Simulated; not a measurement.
# How settings change the result for random rock-salt (Hf, Nb, Zr, Ti)C solid solution (64 atoms), part 2 of 2

Aim: see how far forces, energy and pressure of random rock-salt (Hf, Nb, Zr, Ti)C solid solution (64 atoms) move when the settings change, and what each change costs. A setting counts as converged where the r.m.s. difference of forces stays under 1 % of the r.m.s. force.

Kohn-Sham DFT, PBE, PAW (set soft_2), plane waves.

The cell: 10 Ti, 32 C, 7 Zr, 8 Nb and 7 Hf. The host structure and its lattice constant were typed by rule, without a check against the phase diagram. Spin–orbit coupling is left out.

So far. Step 7 (Cutoff 350 eV): Forces differ from the reference by 3.4 meV/Å r.m.s., 0.63 % of their size, within a tolerance of 1 %; the energy by +17 meV/atom and the pressure by +0.11 GPa. Step 8 (Dispersion D3(BJ)+ATM): Forces differ from the reference by 2.1 meV/Å r.m.s., 0.39 % of their size; the pressure by -5.0 GPa.

### Step 10. The reference in detail (continued)

Electrostatic potential energy in the ac plane at fractional y = 0.496, with atoms of Nb and C and Hf and Zr and Ti within 0.2 Å of it. With pseudopotentials it is smooth inside the atoms' cores, unlike the true potential.

Ten even steps from '_' (-60 eV) to '@' (17 eV), each cell a mean:
```
__::**@@%%==..==%%@@**==++==++%%@@##::::##@@%%==__
==**%%@@@@%%##%%@@@@%%**++++##@@@@@@%%%%@@@@@@##++
%%@@@@@@@@@@@@@@@@@@@@%%%%%%@@@@@@@@@@@@@@@@@@@@%%
@@@@@@@@@@%%####@@@@@@@@%%@@@@@@@@##****%%@@@@@@@@
==##@@@@##++++++##@@@@##==++%%@@%%++====++%%@@@@**
__==%%@@**++==++**%%@@==__::##@@##==++++++##@@##::
::++@@@@##++==++**@@@@**::==%%@@##++++++++##@@%%==
##@@@@@@%%##****%%@@@@@@%%%%@@@@%%**++++##%%@@@@%%
@@@@@@@@@@@@%%@@@@@@@@@@@@@@@@@@@@@@%%%%@@@@@@@@@@
**##@@@@@@@@@@@@@@@@@@%%####%%@@@@@@@@@@@@@@@@%%##
..==##@@@@##==**@@@@%%**++++**@@@@%%++++%%@@%%**::
__..**@@%%--__::%%@@##++====**%%@@**____++@@%%==__
__::**@@@@++..==%%@@##++==++**%%@@##--::##@@%%==..
==**%%@@@@@@##%%@@@@@@##****%%@@@@@@%%%%@@@@@@##++
%%%%@@@@@@@@@@@@@@@@@@@@%%@@@@@@@@@@@@@@@@@@@@@@%%
@@@@@@@@%%##**##%%@@@@@@@@@@@@@@@@##****##@@@@@@@@
++##@@@@##++==++**@@@@##==**@@@@%%==....==##@@%%**
__++@@%%**==++==++%%%%==__::%%@@##::____::**@@##..
::**@@%%**==++==**%%@@++::==%%@@##--____::##@@%%--
##@@@@@@%%**++**##@@@@@@##%%@@@@%%**====**%%@@@@%%
%%@@@@@@@@%%%%%%@@@@@@@@@@@@@@@@@@@@%%%%@@@@@@@@@@
++##%%@@@@@@@@@@@@@@@@######%%@@@@@@@@@@@@@@@@%%**
__--##@@@@##==**@@@@##++====**%%@@%%++++%%@@%%++..
__..++%%%%--__--%%%%**==++++++%%@@**____++@@##--__
```
Columns run along a (9.0 Å; values clipped at the 3rd and 97th percentile), rows up along c (9.0 Å). Atoms in or near the plane, at fractional coordinates: Nb at (0.00, 0.00), C at (0.25, 0.00), Hf at (0.25, 0.25), C at (0.00, 0.25), Zr at (0.00, 0.50), C at (0.25, 0.50), Ti at (0.25, 0.75), C at (0.00, 0.75), Hf at (0.50, 0.00), C at (0.75, 0.00), Nb at (0.75, 0.25), C at (0.49, 0.25), Ti at (0.50, 0.50), C at (0.75, 0.50) and more.

Mean intrinsic-atomic-orbital charges: C -0.74, Hf +0.64, Nb +0.69, Ti +0.89, Zr +0.67 e. The charge on C changes by -0.028 e for each Ti neighbour that takes the place of another kind, on average. Mean Bader charges: C -1.80, Hf +1.93, Nb +1.76, Ti +1.69, Zr +1.88 e.

### Step 11. Local order

These statistics describe the geometry on which the runs were made.

Density 7.89 g/cm³, 11.50 Å³ an atom.

g(r), total and by pair (bins of 0.2 Å):

| r (Å) | total | C-C | C-Ti | C-Nb | C-Hf | C-Zr | Ti-Ti |
| --- | --- | --- | --- | --- | --- | --- | --- |
| 2.10 | 0.09 | 0.00 | 0.00 | 0.24 | 0.56 | 0.00 | 0.00 |
| 2.30 | 5.29 | 0.00 | 10.77 | 10.50 | 10.23 | 10.78 | 0.00 |
| 2.50 | 0.00 | 0.00 | 0.00 | 0.00 | 0.00 | 0.00 | 0.00 |
| 2.70 | 0.00 | 0.00 | 0.00 | 0.00 | 0.00 | 0.00 | 0.00 |
| 2.90 | 0.00 | 0.00 | 0.00 | 0.00 | 0.00 | 0.00 | 0.00 |
| 3.10 | 3.42 | 6.55 | 0.00 | 0.00 | 0.00 | 0.00 | 9.90 |
| 3.30 | 1.97 | 4.23 | 0.00 | 0.00 | 0.00 | 0.00 | 2.81 |
| 3.50 | 0.00 | 0.00 | 0.00 | 0.00 | 0.00 | 0.00 | 0.00 |
| 3.70 | 0.00 | 0.00 | 0.00 | 0.00 | 0.00 | 0.00 | 0.00 |
| 3.90 | 2.40 | 0.00 | 4.79 | 4.79 | 4.79 | 4.80 | 0.00 |
| 4.10 | 0.00 | 0.00 | 0.00 | 0.00 | 0.00 | 0.00 | 0.00 |
| 4.30 | 0.00 | 0.00 | 0.00 | 0.00 | 0.00 | 0.00 | 0.00 |
| 4.50 | 1.35 | 2.69 | 0.00 | 0.00 | 0.00 | 0.00 | 2.30 |
| 4.70 | 0.00 | 0.00 | 0.00 | 0.00 | 0.00 | 0.00 | 0.00 |
| 4.90 | 0.14 | 0.00 | 0.18 | 0.46 | 0.16 | 0.32 | 0.00 |
| 5.10 | 4.17 | 0.00 | 8.45 | 8.15 | 8.45 | 8.30 | 0.00 |
| 5.30 | 0.00 | 0.00 | 0.00 | 0.00 | 0.00 | 0.00 | 0.00 |
| 5.50 | 3.58 | 7.12 | 0.00 | 0.00 | 0.00 | 0.00 | 5.75 |
| 5.70 | 0.02 | 0.04 | 0.00 | 0.00 | 0.00 | 0.00 | 0.00 |
| 5.90 | 0.00 | 0.00 | 0.00 | 0.00 | 0.00 | 0.00 | 0.00 |
| 6.10 | 0.00 | 0.00 | 0.00 | 0.00 | 0.00 | 0.00 | 0.00 |
| 6.30 | 0.99 | 2.02 | 0.00 | 0.00 | 0.00 | 0.00 | 1.30 |
| 6.50 | 0.36 | 0.68 | 0.00 | 0.00 | 0.00 | 0.00 | 0.43 |
| 6.70 | 2.62 | 0.00 | 5.35 | 4.98 | 5.30 | 5.30 | 0.00 |
| 6.90 | 0.37 | 0.00 | 0.63 | 1.00 | 0.68 | 0.70 | 0.00 |
| 7.10 | 2.13 | 4.21 | 0.00 | 0.00 | 0.00 | 0.00 | 5.05 |
| 7.30 | 0.03 | 0.10 | 0.00 | 0.00 | 0.00 | 0.00 | 0.00 |
| 7.50 | 1.96 | 0.00 | 3.92 | 3.92 | 3.92 | 3.92 | 0.00 |

Bonds by pair of elements; cutoffs follow the first minimum of g(r), held within bounds set by covalent radii, and pairs that aren't listed don't count as bonded:

| pair A-B | cutoff (Å) | bonds | mean length (Å) | spread (Å) | shortest (Å) | B about A | A about B |
| --- | --- | --- | --- | --- | --- | --- | --- |
| C-Ti | 2.76 | 60 | 2.26 | 0.023 | 2.21 | 1.88 | 6 |
| C-Nb | 2.81 | 48 | 2.26 | 0.033 | 2.17 | 1.5 | 6 |
| C-Hf | 2.94 | 42 | 2.26 | 0.029 | 2.18 | 1.31 | 6 |
| C-Zr | 2.94 | 42 | 2.26 | 0.024 | 2.21 | 1.31 | 6 |

How many atoms have how many bonded neighbours:

| element | mean | 6 |
| --- | --- | --- |
| C | 6 | 32 |
| Hf | 6 | 7 |
| Nb | 6 | 8 |
| Ti | 6 | 10 |
| Zr | 6 | 7 |

Bond angles (no mean is given where the spread exceeds 20°):

| angle | count | mean (°) | spread (°) |
| --- | --- | --- | --- |
| C-Ti-C | 150 | - | - |
| C-Nb-C | 120 | - | - |
| C-Zr-C | 105 | - | - |
| C-Hf-C | 105 | - | - |
| Nb-C-Ti | 74 | - | - |

For some of the pairs, g(r) has its first main peak near 3.19 Å (C-C), 2.26 Å (C-Ti), 2.26 Å (C-Nb), 2.26 Å (C-Hf), 2.26 Å (C-Zr) and 3.18 Å (Ti-Ti). With the cutoffs above, all C atoms have 6, all Hf atoms have 6, all Nb atoms have 6 and all Ti atoms have 6 bonded neighbours.

Local excerpt of 13 atoms (numbers count through the whole input) about C40, which bears the longest force; x, y, z are measured from there.

| atom | x | y | z | distance (Å) | bonds | intrinsic-atomic-orbital charge (e) | Fx | Fy | Fz (eV/Å) |
| --- | --- | --- | --- | --- | --- | --- | --- | --- | --- |
| C40 | 0.00 | 0.00 | 0.00 | 0.00 | 6 | -0.81 | 0.12 | -1.34 | -0.76 |
| Hf49 | -0.01 | 2.22 | -0.02 | 2.22 | 6 | 0.63 | 0.14 | -0.33 | 0.03 |
| Ti43 | 0.01 | -0.03 | -2.23 | 2.23 | 6 | 0.89 | -0.26 | -0.42 | -0.30 |
| Ti7 | -2.25 | -0.04 | 0.00 | 2.25 | 6 | 0.88 | 0.28 | -0.19 | -0.25 |
| Ti39 | 2.26 | -0.06 | -0.01 | 2.26 | 6 | 0.89 | -0.17 | 0.02 | -0.03 |
| Zr35 | 0.01 | -0.04 | 2.27 | 2.27 | 6 | 0.66 | -0.16 | 0.24 | -0.36 |
| Ti33 | 0.03 | -2.29 | 0.01 | 2.29 | 6 | 0.88 | -0.18 | 0.45 | -0.57 |
| C50 | 2.27 | 2.19 | 0.02 | 3.15 | 6 | -0.71 | 0.38 | -0.20 | 0.43 |
| C12 | -2.23 | -0.02 | -2.23 | 3.15 | 6 | -0.80 | 0.43 | -0.09 | -0.19 |
| C62 | -0.01 | 2.24 | -2.23 | 3.16 | 6 | -0.79 | -0.62 | -0.36 | -1.03 |
| C18 | -2.25 | 2.23 | 0.00 | 3.17 | 6 | -0.73 | -0.58 | -0.09 | -0.72 |
| C2 | -2.22 | -2.27 | 0.04 | 3.18 | 6 | -0.75 | -0.32 | -0.26 | -0.62 |
| C54 | -0.05 | 2.22 | 2.27 | 3.18 | 6 | -0.71 | 1.35 | -0.19 | 0.43 |

The column of bonds counts only the pairs C-Ti within 2.76 Å, C-Nb within 2.81 Å, C-Hf within 2.94 Å, C-Zr within 2.94 Å; other neighbours, such as metal atoms beside each other in a compound, aren't counted, and periodic images can show an atom twice.

### Step 12. Results

```yaml
free_energy_per_atom: -3262.9493 eV/atom
density: 7.886 g/cm³
pressure: 3.661 GPa
r_m_s_force_component: 0.5325 eV/Å
wall_time_of_the_7_dft_runs: 18 min
```

No finished run tests a higher cutoff or a denser k-mesh on its own, so convergence there is open, and in a cell without a clear gap sampling can be the largest error. Of the numerical variants, cutoff 350 eV (0.63 %) stays within 1 % of the reference; cutoff 300 eV (3.6 %) and Γ point alone (19 %) lie over 1 %. Among the changes of functional, dispersion, potentials or spin set against this reference, functional LDA moves the forces most, by 33 meV/Å r.m.s. (6.1 %).

7 levels are partly filled, by over 2 % (on the run's k-points): at this level the cell shows no clear gap. With the cutoffs above, all C atoms have 6, all Hf atoms have 6, all Nb atoms have 6 and all Ti atoms have 6 bonded neighbours.

**Limits.** The geometry was built by rule, was displaced at random and isn't relaxed at this level: its force components are 0.53 eV/Å r.m.s. The pressure of 3.7 GPa belongs to a cell and atoms that aren't relaxed at this level.

Wall times in the study that this comes from, which may hold more runs than are used here (Hf7Zr7Ti10Nb8C32, 64 atoms), all on 4 threads of Arm Neoverse V2, shared host:

| run | level | k-mesh | cutoff | wall time |
| --- | --- | --- | --- | --- |
| SCF and DOS | PBE | 2×2×2 | 420 eV | 4.9 min |
| SCF and DOS | LDA | 2×2×2 | 420 eV | 2.4 min |
| SCF and DOS | r2SCAN | 2×2×2 | 500 eV | 4.7 min |
| SCF and DOS (altered settings) | PBE | 1×1×1 | 420 eV | 17 s |
| SCF and DOS (altered settings) | PBE | 2×2×2 | 300 eV | 93 s |
| SCF and DOS | PBE | 2×2×2 | 350 eV | 1.9 min |
| SCF and DOS | PBE+D3(BJ) | 2×2×2 | 420 eV | 2.3 min |

[Logs are printed without paths, hosts, clocks, repeated set-up lines and the standing remarks that a program may print on its own settings, such as how far it seeks lower states.]

[Hosts, paths, dates, database ids (printed as entryN), source tags and the programs' standing remarks are cut or masked in the printed files.]
